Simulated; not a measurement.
# Interface layers in Mg/MoSe2/Mg, part 6 of 7

What does a monolayer at the interface do to tunnelling in Mg/MoSe2/Mg? Both electrodes are Mg hcp(0001); the barrier is MoSe2 2H layers (two layers in the relaxed core). In the first transport cell, after relaxation, the nearest pair of electrode and barrier is Mg–Se at 2.71 Å, along the normal, at the lower face and Mg–Se at 2.70 Å, along the normal, at the upper one. Added layers are forced onto the same net, whatever their own spacing. All share a net of side 3.3 Å, which strains the lower electrode by +3.5 % and the barrier by +0.0 %, against typed lattice constants near PBE's. The first steps treat the bulk electrodes alone.

PBE+D3(BJ) DFT, plane waves, PAW files (the session's first sound run).

So far, transmission at the Fermi level (a spin, zone mean): step 4 (T(E) of the junction, inserted clean, atomic planes in the barrier 6) 0.0696; step 5 (conductance, inserted clean, atomic planes in the barrier 6) 0.0627; step 7 (T(E) of the junction, inserted 2 monolayer of Hf at the left face, gap between …) 0.0150; step 8 (conductance, inserted 2 monolayer of Hf at the left face, gap between the …) 0.0146.

### Step 9. Relaxing the interfaces, 15 atoms, inserted 1 monolayer of W at the left face

This step: PBE+D3(BJ) DFT, plane waves, PAW files.

System of this step: Mg/1 monolayer of W/MoSe2/Mg. The cell holds 15 atoms: 8 Mg, 1 W, 4 Se and 2 Mo. Cell: a = 3.300 Å, b = 3.300 Å, c = 49.254 Å, α = 90.0°, β = 90.0°, γ = 120.0°. Vacuum lies along c.

The new interface needs a relaxation of its own, since bond lengths at the faces set the dipole and the overlap. A short slab in vacuum serves: only the barrier and the layers next to it are taken over, and later cells can add or drop layers in the barrier's middle. The dipole correction removes the field that unlike faces would set up across the vacuum. Dispersion is added because the sheets are held by van der Waals forces.

input.yaml reads:

```yaml
crystal:
  lattice:
    - [3.3, 0.0, 0.0]
    - [-1.65, 2.8578838325, 0.0]
    - [0.0, 0.0, 49.2541724138]
  atoms:
    - { symbol: Mg, position: [0.33333333, 0.66666667, 0.1624227879] }
    - { symbol: Mg, position: [0.0, 0.0, 0.2138369513] }
    - { symbol: Mg, position: [0.33333333, 0.66666667, 0.2652511147] }
    - { symbol: Mg, position: [0.0, 0.0, 0.3166652781] }
    - { symbol: W, position: [0.33333333, 0.66666667, 0.3657981715] }
    - { symbol: Se, position: [0.66666667, 0.33333333, 0.4246764321] }
    - { symbol: Mo, position: [0.33333333, 0.66666667, 0.4585821891] }
    - { symbol: Se, position: [0.66666667, 0.33333333, 0.4924879461] }
    - { symbol: Se, position: [0.33333333, 0.66666667, 0.5566449473] }
    - { symbol: Mo, position: [0.66666667, 0.33333333, 0.5905507043] }
    - { symbol: Se, position: [0.33333333, 0.66666667, 0.6244564612] }
    - { symbol: Mg, position: [0.33333333, 0.66666667, 0.6833347219] }
    - { symbol: Mg, position: [0.66666667, 0.33333333, 0.7347488853] }
    - { symbol: Mg, position: [0.33333333, 0.66666667, 0.7861630487] }
    - { symbol: Mg, position: [0.66666667, 0.33333333, 0.8375772121] }
kpoints:
  mp_grid: { grid: [8, 8, 1] }
scf:
  occupations: { method: fermi_dirac, width: 0.1 }
  max_iter: 150
hamiltonian:
  xc: pbe
  dispersion: d3bj
efield:
  axis: 3
  dipole_correction: true
relax:
  f_tol: 0.04
  max_steps: 60
output:
  forces: true
```

Command:

```console
$ dft run input.yaml --threads 4 --pin off --max-ram 10240MiB --backend cpu --events-out ev --progress --plain --runs-dir out
```

Numbers of over 12 decimals in the logs are rounded to 6 here.

What it wrote:

```text
[...]
Crystal: 15 atoms, lattice volume = 464.517 Å³
Basis set: ecut = 420 eV, 9225 PW (Γ), exchange–correlation on 48×48×720 points (8 copies of the dense FFT grid, shifted against one another)
Bands: 112, of which v1, the nominal top of the filled ones, is band 93 counted from 1 (92 counted from 0)
Symmetry: 6 space group operations
[...]
- { symbol: Se, position: [0.333333, 0.666667, 0.547203] }
    - { symbol: Mo, position: [0.666667, 0.333333, 0.581077] }
    - { symbol: Se, position: [0.333333, 0.666667, 0.615109] }
    - { symbol: Mg, position: [0.333333, 0.666667, 0.669969] }
    - { symbol: Mg, position: [0.666667, 0.333333, 0.719208] }
    - { symbol: Mg, position: [0.333333, 0.666667, 0.769384] }
    - { symbol: Mg, position: [0.666667, 0.333333, 0.820164] }
[key lines of the parts left out:]
SCF converged after 4 iterations
Free energy (F): -57569.971078 eV
Fermi energy:    5.408269 eV
Dipole field:    D = 0.003823 V/Å  (p = 0.009815 e·Å, saw-weighted, corrected)
Work function:   Φ+ = 3.5517 eV   Φ− = 3.7401 eV
```

Wall time 1.8 min (4 threads of Arm Neoverse V2, shared host); peak memory 1.5 GiB.

The steps of the relaxation:

```
step  energy less that of the first step (eV)  largest force component (eV/Å)
   1                                   0.0000                          0.9286
   2                                  -0.1594                          0.3677
   3                                  -0.2710                          0.9579
   4                                  -0.7681                          1.5432
   5                                  -1.1974                          0.4135
   6                                  -1.2865                          0.1900
   7                                  -1.3353                          0.0589
   8                                  -1.3731                          0.0418
   9                                  -1.4207                          0.0464
  10                                  -1.4420                          0.0521
  11                                  -1.4444                          0.0243
  12                                  -1.4444                          0.0244
```

The run keeps the 6 symmetry operations that it works with, so distortions that break them were not tested.

The atoms that moved most (Å):

```
atom     dx     dy      dz  length
 Mg1  0.000  0.000   1.185   1.185
 Mg2  0.000  0.000   1.160   1.160
 Mg3  0.000  0.000   1.121   1.121
 Mg4  0.000  0.000   1.120   1.120
  W5  0.000  0.000   0.878   0.878
Mg15  0.000  0.000  -0.858   0.858
Mg14  0.000  0.000  -0.826   0.826
Mg13  0.000  0.000  -0.765   0.765
```

The largest force component on a free atom ends at 0.024 eV/Å. At one or more of this run's solves the program warned of density in the dipole ramp over its bound, where dipole, forces and levels can be off.

### Step 10. The open system: T(E), inserted 1 monolayer of W at the left face, gap between the electrodes 16.28 Å

This step: PBE DFT, plane waves, PAW files; ballistic transmission by layer matching between semi-infinite leads.

System of this step: Mg/1 monolayer of W/MoSe2/Mg. The cell holds 29 atoms: 22 Mg, 1 W, 4 Se and 2 Mo. Cell: a = 3.300 Å, b = 3.300 Å, c = 79.862 Å, α = 90.0°, β = 90.0°, γ = 120.0°. Regions: left electrode, 11 atoms (11 Mg); barrier, 7 atoms (1 W, 4 Se and 2 Mo); right electrode, 11 atoms (11 Mg). Vacuum lies along c.

A wide window again for the changed junction, to set beside the clean one.

input.yaml reads:

```yaml
crystal:
  lattice:
    - [3.3, 0.0, 0.0]
    - [-1.65, 2.8578838325, 0.0]
    - [0.0, 0.0, 79.8619007554]
  atoms:
    - { symbol: Mg, position: [0.0, 0.0, 0.0876513072] }
    - { symbol: Mg, position: [0.33333333, 0.66666667, 0.11869345] }
    - { symbol: Mg, position: [0.0, 0.0, 0.1497355928] }
    - { symbol: Mg, position: [0.33333333, 0.66666667, 0.1807777355] }
    - { symbol: Mg, position: [0.0, 0.0, 0.2118198783] }
    - { symbol: Mg, position: [0.33333333, 0.66666667, 0.242862021] }
    - { symbol: Mg, position: [0.0, 0.0, 0.2739041638] }
    - { symbol: Mg, position: [0.33333333, 0.66666667, 0.3049463065] }
    - { symbol: Mg, position: [0.0, 0.0, 0.3359884493] }
    - { symbol: Mg, position: [0.33333333, 0.66666667, 0.367030592] }
    - { symbol: Mg, position: [0.0, 0.0, 0.3987337132] }
    - { symbol: W, position: [0.33333333, 0.66666667, 0.4259970332] }
    - { symbol: Se, position: [0.66666667, 0.33333333, 0.4467009237] }
    - { symbol: Mo, position: [0.33333333, 0.66666667, 0.4686070868] }
    - { symbol: Se, position: [0.66666667, 0.33333333, 0.4893081118] }
    - { symbol: Se, position: [0.33333333, 0.66666667, 0.5268865864] }
    - { symbol: Mo, position: [0.66666667, 0.33333333, 0.5477779109] }
    - { symbol: Se, position: [0.33333333, 0.66666667, 0.5687667594] }
    - { symbol: Mg, position: [0.33333333, 0.66666667, 0.6026012554] }
    - { symbol: Mg, position: [0.66666667, 0.33333333, 0.632969408] }
    - { symbol: Mg, position: [0.33333333, 0.66666667, 0.6640115507] }
    - { symbol: Mg, position: [0.66666667, 0.33333333, 0.6950536935] }
    - { symbol: Mg, position: [0.33333333, 0.66666667, 0.7260958362] }
    - { symbol: Mg, position: [0.66666667, 0.33333333, 0.757137979] }
    - { symbol: Mg, position: [0.33333333, 0.66666667, 0.7881801217] }
    - { symbol: Mg, position: [0.66666667, 0.33333333, 0.8192222645] }
    - { symbol: Mg, position: [0.33333333, 0.66666667, 0.8502644072] }
    - { symbol: Mg, position: [0.66666667, 0.33333333, 0.88130655] }
    - { symbol: Mg, position: [0.33333333, 0.66666667, 0.9123486928] }
kpoints:
  mp_grid: { grid: [12, 12, 1] }
scf:
  occupations: { method: fermi_dirac, width: 0.1 }
  max_iter: 150
hamiltonian:
  xc: pbe
output:
  transmission:
    kmesh: [12, 12]
    e_range: [-2.5, 2.5]
    de: 0.1
    leads: [[4, 6], [23, 25]]
  dos: { projected: true, e_range: [-6, 5], de: 0.05 }
  write_potential: true
  write_density: true
  volumetric_format: npy
```

What it wrote:

```text
[...]
Crystal: 29 atoms, lattice volume = 753.179 Å³
Basis set: ecut = 420 eV, 14979 PW (Γ)
Bands: 196, of which v1, the nominal top of the filled ones, is band 163 counted from 1 (162 counted from 0)
Symmetry: 6 space group operations
[...]
k-points: 19 of 144 (time reversal used)
[...]
--- Transmission ---
  basis      : 85 plane waves across, 76 finite elements along
  points     : 19, standing for a mesh of 12 x 12
[...]
channels       : 9.236111e-1 a spin
[...]
slowest decay  : 0.0334 /Å at (0.2500, 0.0000)
[...]
channels       : 9.236111e-1 a spin
[...]
slowest decay  : 0.0333 /Å at (0.2500, 0.0000)
  junction   : crystal 0 to crystal 1, 18.85 to 57.45 Å
    transmission   : 3.437426e-3 a spin
[...]
[key lines of the parts left out:]
SCF converged after 9 iterations
Free energy (F): -84497.513268 eV
Fermi energy:    5.866192 eV
```

It took 2.8 min on 4 threads; peak memory 4.8 GiB; 11 min of CPU time.

One spin. Transmission, zone mean against energy, zero at the Fermi level:

energy (eV), transmission, zone mean and a bar:
```
    -2.50      0.101 ###########
    -2.40      0.129 #############
    -2.20      0.147 ###############
    -2.10      0.135 ##############
    -2.00      0.137 ##############
    -1.80      0.074 ########
    -1.70      0.103 ###########
    -1.60      0.031 ###
    -1.40      0.010 #
    -1.30      0.004 
    -1.10      0.002 
    -1.00      0.002 
    -0.90      0.002 
    -0.70      0.004 
    -0.60      0.020 ##
    -0.50      0.007 #
    -0.30      0.005 
    -0.20      0.009 #
    -0.10      0.003 
     0.00      0.003 
     0.10      0.002 
     0.20      0.001 
     0.30      0.005 
     0.50      0.139 ##############
     0.60      0.161 #################
     0.70      0.212 ######################
     0.80      0.220 #######################
     0.90      0.190 ####################
     1.00      0.202 #####################
     1.10      0.251 ##########################
     1.30      0.226 ########################
     1.40      0.156 ################
     1.50      0.241 #########################
     1.60      0.232 ########################
     1.70      0.153 ################
     1.80      0.209 ######################
     2.00      0.232 ########################
     2.10      0.286 ##############################
     2.20      0.256 ###########################
     2.40      0.281 ##############################
     2.50      0.264 ############################
```

At the Fermi level the transmission is 0.0034, as a zone mean for one spin on this coarse mesh. In the worse lead the potential repeats within 46 meV, which the program flags as too much for a lead, so G carries that doubt.

### Step 11. Conductance, inserted 1 monolayer of W at the left face, gap between the electrodes 16.28 Å

The conductance of the changed junction, on the mesh and energies of the first conductance run.

input.yaml, as its differences from that of step 10:

```diff
@@ -44,9 +44,5 @@
   transmission:
-    kmesh: [12, 12]
-    e_range: [-2.5, 2.5]
-    de: 0.1
+    kmesh: [30, 30]
+    e_range: [-0.26, 0.27]
+    de: 0.0375
     leads: [[4, 6], [23, 25]]
-  dos: { projected: true, e_range: [-6, 5], de: 0.05 }
-  write_potential: true
-  write_density: true
-  volumetric_format: npy
```

What it wrote:

```text
[...]
Crystal: 29 atoms, lattice volume = 753.179 Å³
Basis set: ecut = 420 eV, 14979 PW (Γ)
Bands: 196, of which v1, the nominal top of the filled ones, is band 163 counted from 1 (162 counted from 0)
Symmetry: 6 space group operations
[...]
k-points: 19 of 144 (time reversal used)
[...]
channels       : 9.144444e-1 a spin
[...]
slowest decay  : 0.0117 /Å at (0.2667, 0.0000)
[...]
filled         : 22.4 meV under the level at which it is neutral
    channels       : 9.144444e-1 a spin
[...]
slowest decay  : 0.0116 /Å at (0.2667, 0.0000)
  junction   : crystal 0 to crystal 1, 18.85 to 57.45 Å
    transmission   : 2.670496e-3 a spin
[...]
resistance     : 3.3419e-1 Ω µm² beyond half of each lead's own
[key lines of the parts left out:]
SCF converged after 9 iterations
Free energy (F): -84497.513268 eV
Fermi energy:    5.866192 eV
```

It took 3.8 min on 4 threads; peak memory 4 GiB.

G = 3.0e12 S/m² (1/G = 0.336 Ω µm²), 0.059 times the clean junction. The largest error estimate is 93 %, from the leads' potential steps. In the worse lead the potential repeats within 46 meV, which the program flags as too much for a lead, so G carries that doubt.

### Step 12. The runs side by side

This step: Conductance with and without an inserted layer.

No new run: the results side by side.

Ladder, by row:

```csv
level,run,G (S/m²),resistance beyond half of each lead's own (Ω µm²),core seconds
clean,converged,5.05e13,0.01844,754.1
2 monolayer of Hf at the left face,converged,9.24e12,0.1069,952.1
1 monolayer of W at the left face,converged,2.98e12,0.3342,831.5
```

[end of part 6 of 7]

[Logs are printed without paths, hosts, clocks, repeated set-up lines and the standing remarks that a program may print on its own settings, such as how far it seeks lower states.]

[Hosts, paths, dates, database ids (printed as entryN), source tags and the programs' standing remarks are cut or masked in the printed files.]
